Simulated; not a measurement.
**A hypothetical structure for MgFe2Te4**

The structure is tetragonal, space group I-42m (No. 121). Conventional cell: a = 5.856 Å, b = 5.856 Å, c = 11.236 Å, α = 90.00°, β = 90.00°, γ = 90.00°. Te has 2 Fe at 2.50 Å and 1 Mg at 2.81 Å nearest. Nearest to Fe lie 4 Te at 2.50 Å. Nearest to Mg lie 4 Te at 2.81 Å. Farther neighbours and most contacts between anions are not listed.

```xyz
7
Lattice="-2.9280 2.9280 5.6178 2.9280 -2.9280 5.6178 2.9280 2.9280 -5.6178" Properties=species:S:1:pos:R:3 pbc="T T T"
Te    1.2236    1.2236    4.1671
Te    1.7045    1.7045   -1.4507
Te    1.2236   -1.2236    7.0685
Te   -1.2236    1.2236    7.0685
Fe    2.9280    0.0000    2.8089
Fe    0.0000    2.9280    2.8089
Mg    0.0000    0.0000    0.0000
```

- method: DFT, PBEsol, plane-wave PAW, files of the set soft_1, scalar-relativistic, ferromagnetic start, cell and ions relaxed at zero pressure; PAW set soft_1 (and 1 further level or step)
- program: unnamed code
- settings of one run: cutoff 420 eV, 7×7×7 k-mesh, Fermi-Dirac occupations, smearing width 0.05 eV, collinear spin, PAW set soft 1, starting moments 0 0 0 0 3 3 0 μB
- cost: 2 runs, 4.9 min in all on 4 threads of Intel Xeon Platinum 8488C (Sapphire Rapids), shared host (the runs of this entry)
- notes: In doubt: warnings of the run leave room for a lower electronic state, so energies may not be the lowest and differences between runs may mislead. The run is spin-polarised, with a total moment of 5.83 μB a cell (absolute 5.97). The program’s warnings: other magnetic order. Bands cross the Fermi level, so it is a metal or semimetal at this level. Spin-orbit coupling is left out, which can matter for elements this heavy. The program estimates, without running it, that another magnetic order lies lower than the one relaxed here.
- space group, relaxed: I-42m
- conventional cell: a = 5.856, b = 5.856, c = 11.236 Å; α = 90.0°, β = 90.0°, γ = 90.0°
- volume per atom: 27.52 Å³ (guess 30.54)
- total moment: 5.83 μB in the cell of 7 atoms

MgFe2Te4 relaxes to I-42m with a = 5.856, b = 5.856 and c = 11.236 Å. The guessed volume was 11 % too large.

[Logs are printed without paths, hosts, clocks, repeated set-up lines and the standing remarks that a program may print on its own settings, such as how far it seeks lower states.]

[Hosts, paths, dates, database ids (printed as entryN), source tags and the programs' standing remarks are cut or masked in the printed files.]
